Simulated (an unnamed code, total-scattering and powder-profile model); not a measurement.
# CaCu₃: G(r) from the structure

Space group Pm-3m (no. 221), a = 3.9753 Å.

```csv
site,atom,x,y,z
3c,Cu,1/2,1/2,0
1a,Ca,0,0,0
```

A made-up structure: cell and coordinates come from a PBEsol relaxation of a made-up starting structure.

Simulated PDF in the usual small-box form: Gaussian pair peaks weighted by bi bj/⟨b⟩² (atomic numbers for X-rays), the baseline −4πρ₀r, resolution damping and a Fourier cut at Qmax. Settings: neutron weights, Uiso Cu 0.009, Ca 0.0136 Å², Qmax 40 Å⁻¹, Qdamp 0.017 Å⁻¹, Qbroad 0.017 Å⁻¹, δ₂ 1 Å², r up to 15.0 Å.

Predict G(r) up to 15 Å.

| maximum (Å) | G (Å⁻²) | heaviest pairs near it |
| --- | --- | --- |
| 2.81 | 10.6 | Cu–Cu 2.811 Å, 8 per Cu on average; Cu–Ca 2.811 Å, 4 per Cu on average |
| 3.97 | 1.5 | Cu–Cu 3.975 Å, 6 per Cu on average |

Weights bi bj/⟨b⟩² an atom pair: Cu–Cu 1.23, Cu–Ca 0.75, Ca–Ca 0.46.

Maxima of clear prominence from the shortest distance on, r in Å (G in Å⁻²): 2.81 (10.6), 3.97 (1.5), 4.87 (10.2), 5.62 (2.0), 6.28 (5.8), 6.88 (-2.0), 7.44 (12.2), 8.43 (5.2), 8.89 (1.1), 9.32 (-0.1), 10.13 (11.7), 10.89 (3.6), 11.60 (2.8), 12.25 (7.2), 12.88 (1.0), 13.46 (-0.1), 14.06 (6.0), 14.62 (8.5).

| r (Å) | G (Å⁻²) |
| --- | --- |
| 0.90 | -0.72 |
| 1.05 | -0.84 |
| 1.35 | -1.08 |
| 1.50 | -1.20 |
| 1.65 | -1.32 |
| 1.95 | -1.56 |
| 2.10 | -1.68 |
| 2.40 | -1.82 |
| 2.55 | -0.27 |
| 2.70 | 6.79 |
| 3.00 | 2.12 |
| 3.15 | -2.05 |
| 3.30 | -2.62 |
| 3.60 | -2.78 |
| 3.75 | -1.89 |
| 3.90 | 0.87 |
| 4.20 | -2.23 |
| 4.35 | -3.36 |
| 4.65 | 0.25 |
| 4.80 | 8.60 |
| 4.95 | 7.88 |
| 5.25 | -3.71 |
| 5.40 | -2.61 |
| 5.55 | 1.20 |
| 5.85 | -3.00 |
| 6.00 | -3.32 |
| 6.15 | 1.79 |
| 6.45 | 0.22 |
| 6.60 | -4.01 |
| 6.90 | -2.00 |
| 7.05 | -3.51 |
| 7.20 | -1.19 |
| 7.50 | 10.37 |
| 7.65 | -0.22 |
| 7.80 | -4.32 |
| 8.10 | -4.45 |
| 8.25 | -1.26 |
| 8.40 | 4.93 |
| 8.70 | -1.84 |
| 8.85 | 0.87 |
| 9.00 | -0.82 |
| 9.30 | -0.17 |
| 9.45 | -1.90 |
| 9.75 | 0.12 |
| 9.90 | 0.70 |
| 10.05 | 8.92 |
| 10.35 | -2.02 |
| 10.50 | -7.25 |
| 10.65 | -5.37 |
| 10.95 | 2.64 |
| 11.10 | -3.00 |
| 11.25 | -4.60 |
| 11.55 | 2.25 |
| 11.70 | 1.14 |
| 12.00 | 0.42 |
| 12.15 | 4.80 |
| 12.30 | 6.49 |
| 12.60 | -2.17 |
| 12.75 | -0.90 |
| 12.90 | 0.91 |
| 13.20 | -2.85 |
| 13.35 | -1.47 |
| 13.50 | -0.36 |
| 13.80 | -5.00 |
| 13.95 | 2.26 |
| 14.25 | 0.08 |
| 14.40 | 0.25 |
| 14.55 | 7.05 |
| 14.85 | 2.24 |
| 15.00 | -2.40 |

Measured cost: 7.8 s on 4 threads of Arm Neoverse V2, shared host (unnamed code, cell relaxation, PBEsol, spin-polarised, CaCu3, 4 atoms, k-mesh 7×7×7, cutoff 420 eV).

[Logs are printed without paths, hosts, clocks, repeated set-up lines and the standing remarks that a program may print on its own settings, such as how far it seeks lower states.]

[A formula made up here can match a known compound.]
